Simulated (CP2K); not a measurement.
# Core excitations of formamide dimer

Where do the core excitations of formamide dimer lie (N K and O K edges), and which settings decide that?

Main program and level: CP2K 2026.2; linear-response TDDFT with core-valence separation, all-electron GAPW.

**1. Set-up**

Bond lengths: N1–C2 1.357 Å, C2–O3 1.223 Å, N4–C5 1.357 Å, C5–O6 1.223 Å, N1–H7 1.009 Å, N1–H8 1.023 Å, C2–H9 1.102 Å, N4–H10 1.009 Å, N4–H11 1.023 Å, C5–H12 1.102 Å. Angles: N1–C2–O3 123.5°, N1–C2–H9 113.0°, O3–C2–H9 123.4°, C2–N1–H7 123.4°, C2–N1–H8 119.2°, H7–N1–H8 117.4°, N4–C5–O6 123.5°, N4–C5–H12 113.0°, O6–C5–H12 123.4°, C5–N4–H10 123.4°, C5–N4–H11 119.2°, H10–N4–H11 117.4°.

**2. Geometry**

The start structure is a rough guess, built from the bonding pattern.

Input file run.inp:

```
&GLOBAL
  PROJECT mol
  RUN_TYPE GEO_OPT
  PRINT_LEVEL LOW
  PREFERRED_DIAG_LIBRARY SCALAPACK
&END GLOBAL
&MOTION
  &GEO_OPT
    OPTIMIZER BFGS
    MAX_ITER 160
    MAX_FORCE 1.0E-3
    RMS_FORCE 6.0E-4
    MAX_DR 2.0E-2
    RMS_DR 1.0E-2
  &END GEO_OPT
&END MOTION
&FORCE_EVAL
  &DFT
    BASIS_SET_FILE_NAME BASIS_MOLOPT_UZH
    POTENTIAL_FILE_NAME POTENTIAL_UZH
    CHARGE 0
    &MGRID
      CUTOFF 320
      REL_CUTOFF 40
    &END MGRID
    &SCF
      EPS_SCF 1.0E-6
      MAX_SCF 60
    &END SCF
    &XC
      &XC_FUNCTIONAL PBE
      &END XC_FUNCTIONAL
    &END XC
  &END DFT
  &SUBSYS
    &CELL
      ABC 12 12 12
      PERIODIC XYZ
    &END CELL
    &TOPOLOGY
      &CENTER_COORDINATES
      &END CENTER_COORDINATES
    &END TOPOLOGY
    &COORD
      N     1.597800    0.368900   -0.821200
      C     1.671400   -0.964300   -0.579000
      O     0.782100   -1.602200   -0.032200
      N    -1.597800   -0.368900    0.821200
      C    -1.671400    0.964300    0.579000
      O    -0.782100    1.602200    0.032200
      H     2.332700    0.892600   -1.272200
      H     0.759300    0.882000   -0.536800
      H     2.615800   -1.413600   -0.925900
      H    -2.332700   -0.892600    1.272200
      H    -0.759300   -0.882000    0.536800
      H    -2.615800    1.413600    0.925900
    &END COORD
    &KIND N
      BASIS_SET TZV2P-MOLOPT-PBE-GTH-q5
      POTENTIAL GTH-PBE-q5
    &END KIND
    &KIND C
      BASIS_SET TZV2P-MOLOPT-PBE-GTH-q4
      POTENTIAL GTH-PBE-q4
    &END KIND
    &KIND O
      BASIS_SET TZV2P-MOLOPT-PBE-GTH-q6
      POTENTIAL GTH-PBE-q6
    &END KIND
    &KIND H
      BASIS_SET TZV2P-MOLOPT-PBE-GTH-q1
      POTENTIAL GTH-PBE-q1
    &END KIND
  &END SUBSYS
&END FORCE_EVAL
```

The run is started by

```
$ OMP_NUM_THREADS=2 cp2k.psmp -i run.inp -o run.out
```

Numbers of over 12 decimals in the logs are rounded to 6 here.

The program printed:

```text
 [... set-up and first SCF ...]
    14 DIIS/Diag.  0.81E-06    1.2     0.00000078       -66.9270765120 -1.74E-11
  *** SCF run converged in    14 steps ***
  Electronic density on regular grids:        -36.0000000154       -0.0000000154
  Core density on regular grids:               35.9999999983       -0.0000000017
  Total charge density on r-space grids:       -0.0000000171
  Total charge density g-space grids:          -0.0000000171
  Overlap energy of the core charge distribution:               1.56133e-06
[...]
Total charge density on r-space grids:        0.0000000714
  Total charge density g-space grids:           0.0000000714
  Overlap energy of the core charge distribution:               1.12277e-06
  Self energy of the core charge distribution:               -167.879610
  Core Hamiltonian energy:                                     49.778892
  Hartree energy:                                              68.870309
  Exchange-correlation energy:                                -17.700423
  Total energy:                                               -66.930830
 ENERGY| Total FORCE_EVAL ( QS ) energy [hartree]            -66.930830
```

The job ended after 2.4 min (2 threads of Arm Neoverse V1, shared host; peak memory 0.99 GiB).

The optimisation converged. Bond lengths (Å): N1–C2 1.346, C2–O3 1.246, N4–C5 1.346, C5–O6 1.246, N–H 1.013 to 1.043, C–H 1.110.

**3. N K edge, PBEh(45%), aug-cc-pVDZ**

These atoms are excited: N1 (bonded to C and 2 H, gives 1 H bond) and N4 (bonded to C and 2 H, gives 1 H bond).

Input file run.inp:

```
&GLOBAL
  PROJECT mol
  RUN_TYPE ENERGY
  PRINT_LEVEL LOW
  PREFERRED_DIAG_LIBRARY SCALAPACK
&END GLOBAL
&FORCE_EVAL
  &DFT
    BASIS_SET_FILE_NAME EMSL_BASIS_SETS
    POTENTIAL_FILE_NAME POTENTIAL
    AUTO_BASIS RI_XAS MEDIUM
    CHARGE 0
    &MGRID
      CUTOFF 300
      REL_CUTOFF 50
      NGRIDS 5
    &END MGRID
    &QS
      METHOD GAPW
    &END QS
    &POISSON
      PERIODIC NONE
      PSOLVER WAVELET
    &END POISSON
    &SCF
      SCF_GUESS ATOMIC
      EPS_SCF 1.0E-07
      MAX_SCF 60
    &END SCF
    &XC
      &XC_FUNCTIONAL
        &HYB_GGA_XC_PBEH
          _BETA 0.45
        &END HYB_GGA_XC_PBEH
      &END XC_FUNCTIONAL
      &HF
        FRACTION 0.45
        &MEMORY
          MAX_MEMORY 4800
        &END MEMORY
      &END HF
    &END XC
    &XAS_TDP
      &DONOR_STATES
        DEFINE_EXCITED BY_INDEX
        ATOM_LIST 1 4
        STATE_TYPES 1s 1s
        N_SEARCH 6
        LOCALIZE
      &END DONOR_STATES
      TAMM_DANCOFF T
      N_EXCITED 24
      GRID N 150 200
      &KERNEL
        RI_REGION 3
        &XC_FUNCTIONAL
          &HYB_GGA_XC_PBEH
            _BETA 0.45
          &END HYB_GGA_XC_PBEH
        &END XC_FUNCTIONAL
        &EXACT_EXCHANGE
          FRACTION 0.45
        &END EXACT_EXCHANGE
      &END KERNEL
    &END XAS_TDP
    &LOCALIZE
    &END LOCALIZE
  &END DFT
  &SUBSYS
    &CELL
      ABC 14 14 14
      PERIODIC NONE
    &END CELL
    &TOPOLOGY
      &CENTER_COORDINATES
      &END CENTER_COORDINATES
    &END TOPOLOGY
    &COORD
      N     1.558015    0.366084   -0.839879
      C     1.642142   -0.954032   -0.591267
      O     0.760134   -1.645123   -0.047356
      N    -1.558015   -0.366084    0.839879
      C    -1.642142    0.954032    0.591267
      O    -0.760134    1.645123    0.047356
      H     2.343195    0.840194   -1.270232
      H     0.716896    0.906943   -0.542104
      H     2.594295   -1.417884   -0.923227
      H    -2.343195   -0.840194    1.270232
      H    -0.716896   -0.906943    0.542104
      H    -2.594295    1.417884    0.923227
    &END COORD
    &KIND N
      BASIS_SET aug-cc-pVDZ
      POTENTIAL ALL
    &END KIND
    &KIND C
      BASIS_SET aug-cc-pVDZ
      POTENTIAL ALL
    &END KIND
    &KIND O
      BASIS_SET aug-cc-pVDZ
      POTENTIAL ALL
    &END KIND
    &KIND H
      BASIS_SET aug-cc-pVDZ
      POTENTIAL ALL
    &END KIND
  &END SUBSYS
&END FORCE_EVAL
```

The program printed:

```text
[banner, memory and clock lines left out]
 [... set-up lines ...]
 [... banner ...]
 TOTAL NUMBERS AND MAXIMUM NUMBERS
  Total number of            - Atomic kinds:                                   4
                             - Atoms:                                         12
                             - Shell sets:                                    78
                             - Shells:                                        84
                             - Primitive Cartesian functions:                144
                             - Cartesian basis functions:                    204
                             - Spherical basis functions:                    192
  Maximum angular momentum of the orbital basis functions:                     2
 SCF PARAMETERS         Density guess:                                    ATOMIC
                        max_scf:                                              60
                        max_scf_history:                                       0
                        max_diis:                                              4
                        eps_scf:                                        1.00E-07
                        eps_scf_history:                                0.00E+00
                        eps_diis:                                       1.00E-01
                        eps_eigval:                                     1.00E-05
                        level_shift [a.u.]:                             0.000000
                        Mixing method:                           DIRECT_P_MIXING
                        No outer SCF
 Extrapolation method: initial_guess
 Number of electrons:                                                         48
 Number of occupied orbitals:                                                 24
 Number of molecular orbitals:                                                24
 Number of orbital functions:                                                192
 Number of independent orbital functions:                                    192
 SCF WAVEFUNCTION OPTIMIZATION
  Step     Update method      Time    Convergence         Total energy    Change
     1 P_Mix/Diag. 0.40E+00   17.7     0.37430989      -340.7346852880 -3.41E+02
     2 P_Mix/Diag. 0.40E+00    4.0     0.20025248      -340.0474475250  6.87E-01
     3 P_Mix/Diag. 0.40E+00    4.0     0.13013934      -339.7541832490  2.93E-01
     4 P_Mix/Diag. 0.40E+00    3.9     0.08426949      -339.6243062258  1.30E-01
     5 DIIS/Diag.  0.74E-02    3.9     0.05982935      -339.5635512612  6.08E-02
     6 DIIS/Diag.  0.43E-02    3.8     0.00581699      -339.4979294876  6.56E-02
     7 DIIS/Diag.  0.40E-02    3.8     0.00267062      -339.4979639495 -3.45E-05
     8 DIIS/Diag.  0.12E-02    3.9     0.00066464      -339.4979821227 -1.82E-05
     9 DIIS/Diag.  0.51E-03    3.9     0.00018872      -339.4979853868 -3.26E-06
    10 DIIS/Diag.  0.13E-03    4.0     0.00010355      -339.4979856740 -2.87E-07
    11 DIIS/Diag.  0.98E-04    4.0     0.00002376      -339.4979856933 -1.93E-08
    12 DIIS/Diag.  0.28E-04    3.9     0.00000936      -339.4979857008 -7.52E-09
    13 DIIS/Diag.  0.61E-05    4.0     0.00000430      -339.4979857020 -1.18E-09
    14 DIIS/Diag.  0.68E-05    4.0     0.00000243      -339.4979857020 -1.93E-11
    15 DIIS/Diag.  0.17E-05    4.0     0.00000063      -339.4979857021 -6.10E-11
    16 DIIS/Diag.  0.31E-06    4.0     0.00000026      -339.4979857021 -4.04E-12
    17 DIIS/Diag.  0.47E-06    3.9     0.00000011      -339.4979857021 -5.68E-14
    18 DIIS/Diag.  0.90E-07    4.0     0.00000003      -339.4979857021 -4.55E-13
  *** SCF run converged in    18 steps ***
  Electronic density on regular grids:        -36.8000901568       11.1999098432
  Core density on regular grids:               48.0000000000       -0.0000000000
  Hard and soft densities (Lebedev):         -212.3550915276     -201.1551812058
  Total Rho_soft + Rho1_hard - Rho1_soft      -48.0000004786
  Total charge density (r-space):              -0.0000004786
  Total Rho_soft + Rho0_soft (g-space):        -0.0000005635
  Overlap energy of the core charge distribution:               3.75296e-06
  Self energy of the core charge distribution:               -308.107731
  Core Hamiltonian energy:                                    -39.447115
  Hartree energy:                                             102.058446
  Exchange-correlation energy:                                -10.740976
  Hartree-Fock Exchange energy:                               -18.946927
  GAPW| Exc from hard and soft atomic rho1:                   -13.994541
  GAPW| local Eh = 1 center integrals:                        -50.319145
  Total energy:                                              -339.497986
  !===========================================================================!
  !                              XAS TDP                                      !
  !    Starting TDDFPT driven X-rays absorption spectroscopy calculations     !
  !===========================================================================!
  # Create and initialize the XAS_TDP environment
 LOCALIZE| The spread relative to a set of orbitals is computed
 LOCALIZE| Orbitals to be localized: Those with index between          1 and        6
 LOCALIZE| Spread defined by the Berry phase operator
 LOCALIZE| Optimal unitary transformation generated by Jacobi algorithm
  XAS_TDP| Reference calculation: Restricted Closed-Shell Kohn-Sham
  XAS_TDP| Tamm-Dancoff Approximation (TDA): On
  XAS_TDP| Transition Dipole Representation: VELOCITY
  XAS_TDP| EPS_PGF_XAS: 1.0E-05 (= EPS_PGF_ORB)
  XAS_TDP| EPS_FILTER: 1.0E-10
  XAS_TDP| Radial Grid(s) Info: Kind,  na,  nr
                                   N, 150, 200
  XAS_TDP| RI Region's Radius:  3.00 Ang
  XAS_TDP| XC Kernel Functional(s) used for the kernel:
 [... set-up lines ...]
  XAS_TDP| Exact Exchange Kernel: Yes
  EXACT_EXCHANGE| Scale: 0.450
  EXACT_EXCHANGE| Potential : Coulomb
  EXACT_EXCHANGE| EPS_SCREENING: 1.0E-08
  XAS_TDP| Overlap matrix occupation:  1.00
  # Localizing core orbitals for better identification
    Spread Functional     sum_in -w_i ln(|z_in|^2)    sum_in w_i(1-|z_in|^2)
                          sum_in w_i(1-|z_in|^2)/n
    Initial Spread (Berry) :                80.8094925494       64.8513468418
                                            10.8085578070
    Localization by iterative Jacobi rotation
    Localization  for spin   1 converged in      2 iterations
    Spread Functional     sum_in -w_i ln(|z_in|^2)    sum_in w_i(1-|z_in|^2)
                          sum_in w_i(1-|z_in|^2)/n
    Total Spread (Berry) :                   0.4455859038        0.4452557259
                                             0.0742092876
  # Diagonalize localized MOs wrt the KS matrix in the subspace of each excited
    atom for better donor state identification.
  # Assign the relevant subset of the    6  lowest energy MOs to excited atoms
                    Associated    Associated        Distance to   MO spread (Ang^2)
  Spin  MO index    atom index     atom kind    MO center (Ang)   -w_i ln(|z_ij|^2)
     1         3             1             N          3.432E-05           1.986E-02
     1         4             4             N          3.432E-05           1.986E-02
  # Integrating the xc kernel on the atomic grids ...
      Excited atom, natoms in RI_REGION:
                 1                    8
                 4                    8
  # Computing the RI 3-center Coulomb integrals ...
  # Computing the RI 3-center Exchange integrals for batch    1(/   1) of 2 atoms of kind: N
  # Start of calculations for donor state of type 1s for atom   1 of kind N
    The following localized MO(s) have been associated with the donor state(s)
    based on the overlap with the components of a minimal STO basis:
                                             Spin   MO index     overlap(sum)
                                                1          3          0.99442
    The next best overlap for spin 1 is 0.00000 for MO with index    1
    Mulliken population analysis retricted to the associated MO(s) yields:
                                                  Spin  MO index     charge
                                                     1         3      0.994
    Calculations done:
    First singlet XAS excitation energy (eV):                397.260287
  # Start of calculations for donor state of type 1s for atom   4 of kind N
    The following localized MO(s) have been associated with the donor state(s)
    based on the overlap with the components of a minimal STO basis:
                                             Spin   MO index     overlap(sum)
                                                1          4          0.99442
    The next best overlap for spin 1 is 0.00000 for MO with index    1
    Mulliken population analysis retricted to the associated MO(s) yields:
                                                  Spin  MO index     charge
                                                     1         4      0.994
    Calculations done:
    First singlet XAS excitation energy (eV):                397.260287
  !===========================================================================!
  !     End of TDDFPT driven X-rays absorption spectroscopy calculations      !
  !===========================================================================!
 ENERGY| Total FORCE_EVAL ( QS ) energy [hartree]           -339.497986
```

Run time: 96 s. Hardware: 2 threads; peak memory 2.2 GiB; 2.8 min of CPU time.

192 basis functions. The leading line of an atom is its first one with 35 % of the strongest within 2.5 eV of its lowest line over the strength cut. The first lines with a strength over 0.0015, states within 0.01 eV together:

| atom | energy (eV) | states | strength, one atom |
| --- | --- | --- | --- |
| N1 (bonded to C and 2 H, gives 1 H bond) | 397.26 | 1 | 0.0244 |
|  | 398.37 | 1 | 0.0145 |
|  | 400.22 | 1 | 0.0017 |
|  | 400.59 | 1 | 0.0053 |
|  | 400.79 | 1 | 0.0025 |
|  | 401.49 | 1 | 0.0022 |
|  | 401.65 | 1 | 0.0042 |
| N4 (bonded to C and 2 H, gives 1 H bond) | 397.26 | 1 | 0.0244 |
|  | 398.37 | 1 | 0.0145 |
|  | 400.22 | 1 | 0.0017 |
|  | 400.59 | 1 | 0.0053 |
|  | 400.79 | 1 | 0.0025 |
|  | 401.49 | 1 | 0.0022 |
|  | 401.65 | 1 | 0.0042 |

On this uncorrected scale the thresholds (GW2X ionisation energy less its shift, from the run below) lie at N1 401.0 and N4 401.0 eV; lines above them are discretised continuum.

Broadened with Gaussians of full width 0.5 eV, alike atoms added (oscillator strength per eV; rows of zeros left out):

| E (eV) | sum | N1 | N4 |
| --- | --- | --- | --- |
| 396.75 | 0.005 | 0.003 | 0.003 |
| 397.00 | 0.043 | 0.022 | 0.022 |
| 397.25 | 0.091 | 0.046 | 0.046 |
| 397.50 | 0.048 | 0.024 | 0.024 |
| 397.75 | 0.007 | 0.004 | 0.004 |
| 398.00 | 0.012 | 0.006 | 0.006 |
| 398.25 | 0.046 | 0.023 | 0.023 |
| 398.50 | 0.045 | 0.023 | 0.023 |
| 398.75 | 0.011 | 0.006 | 0.006 |
| 399.00 | 0.001 | 0.000 | 0.000 |
| 399.75 | 0.002 | 0.001 | 0.001 |
| 400.00 | 0.009 | 0.004 | 0.004 |
| 400.25 | 0.017 | 0.008 | 0.008 |
| 400.50 | 0.026 | 0.013 | 0.013 |
| 400.75 | 0.027 | 0.014 | 0.014 |
| 401.00 | 0.013 | 0.007 | 0.007 |
| 401.25 | 0.010 | 0.005 | 0.005 |
| 401.50 | 0.030 | 0.015 | 0.015 |
| 401.75 | 0.044 | 0.022 | 0.022 |
| 402.00 | 0.029 | 0.014 | 0.014 |
| 402.25 | 0.026 | 0.013 | 0.013 |
| 402.50 | 0.047 | 0.023 | 0.023 |
| 402.75 | 0.042 | 0.021 | 0.021 |
| 403.00 | 0.039 | 0.020 | 0.020 |
| 403.25 | 0.042 | 0.021 | 0.021 |
| 403.50 | 0.039 | 0.020 | 0.020 |
| 403.75 | 0.023 | 0.012 | 0.012 |
| 404.00 | 0.015 | 0.007 | 0.007 |
| 404.25 | 0.026 | 0.013 | 0.013 |
| 404.50 | 0.044 | 0.022 | 0.022 |

**4. GW2X correction, N K edge**

Changed: GW2X switched on. The orbitals of the earlier run with this functional and basis are copied in, so most of the SCF is skipped.

run.inp, as its differences from that of step 3:

```diff
@@ -25,3 +25,3 @@
     &SCF
-      SCF_GUESS ATOMIC
+      SCF_GUESS RESTART
       EPS_SCF 1.0E-07
@@ -64,2 +64,4 @@
       &END KERNEL
+      &GW2X
+      &END GW2X
     &END XAS_TDP
```

The program printed:

```text
 [... SCF ...]
 Total energy:                                              -339.497986
 [...]
  # Start of calculations for donor state of type 1s for atom   1 of kind N
    The following localized MO(s) have been associated with the donor state(s)
    based on the overlap with the components of a minimal STO basis:
                                             Spin   MO index     overlap(sum)
                                                1          3          0.99442
    The next best overlap for spin 1 is 0.00000 for MO with index    1
    Mulliken population analysis retricted to the associated MO(s) yields:
                                                  Spin  MO index     charge
                                                     1         3      0.994
    - GW2X correction for donor MO with spin  1 and MO index    3:
                             iteration                convergence (eV)
                                     1                       14.305186
                                     2                        3.056877
                                     3                        0.052961
                                     4                        0.000014
      Final GW2X shift for this donor MO (eV):   5.354543
    Calculations done:
    First singlet XAS excitation energy (eV):                402.614831
    Ionization potentials for XPS (GW2X):                    406.394191
  # Start of calculations for donor state of type 1s for atom   4 of kind N
    The following localized MO(s) have been associated with the donor state(s)
    based on the overlap with the components of a minimal STO basis:
                                             Spin   MO index     overlap(sum)
                                                1          4          0.99442
    The next best overlap for spin 1 is 0.00000 for MO with index    1
    Mulliken population analysis retricted to the associated MO(s) yields:
                                                  Spin  MO index     charge
                                                     1         4      0.994
    - GW2X correction for donor MO with spin  1 and MO index    4:
                             iteration                convergence (eV)
                                     1                       14.305186
                                     2                        3.056877
                                     3                        0.052961
                                     4                        0.000014
      Final GW2X shift for this donor MO (eV):   5.354543
    Calculations done:
    First singlet XAS excitation energy (eV):                402.614831
    Ionization potentials for XPS (GW2X):                    406.394190
  !===========================================================================!
  !     End of TDDFPT driven X-rays absorption spectroscopy calculations      !
  !===========================================================================!
 ENERGY| Total FORCE_EVAL ( QS ) energy [hartree]           -337.919824
```

Run time: 32 s. Hardware: 2 threads; peak memory 2.3 GiB.

The closing ENERGY line (-337.920 Ha) differs from the SCF total energy (-339.498 Ha); it is printed after the GW2X step and isn't used here.

Against PBEh(45%) in aug-cc-pVDZ, the leading lines move by +5.36 eV (N1, to 402.62) and +5.36 eV (N4, to 402.62).

| atom | GW2X shift (eV) | core ionisation energy (eV) | leading line (eV) | term value (eV) |
| --- | --- | --- | --- | --- |
| N1 | 5.35 | 406.39 | 402.62 | 3.77 |
| N4 | 5.35 | 406.39 | 402.62 | 3.77 |

[end of part 1 of 3]

[Banner, clock and machine lines of the logs are left out without a mark of their own.]

[Logs are printed without paths, hosts, clocks, repeated set-up lines and the standing remarks that a program may print on its own settings, such as how far it seeks lower states.]

[Hosts, paths, dates, database ids (printed as entryN), source tags and the programs' standing remarks are cut or masked in the printed files.]
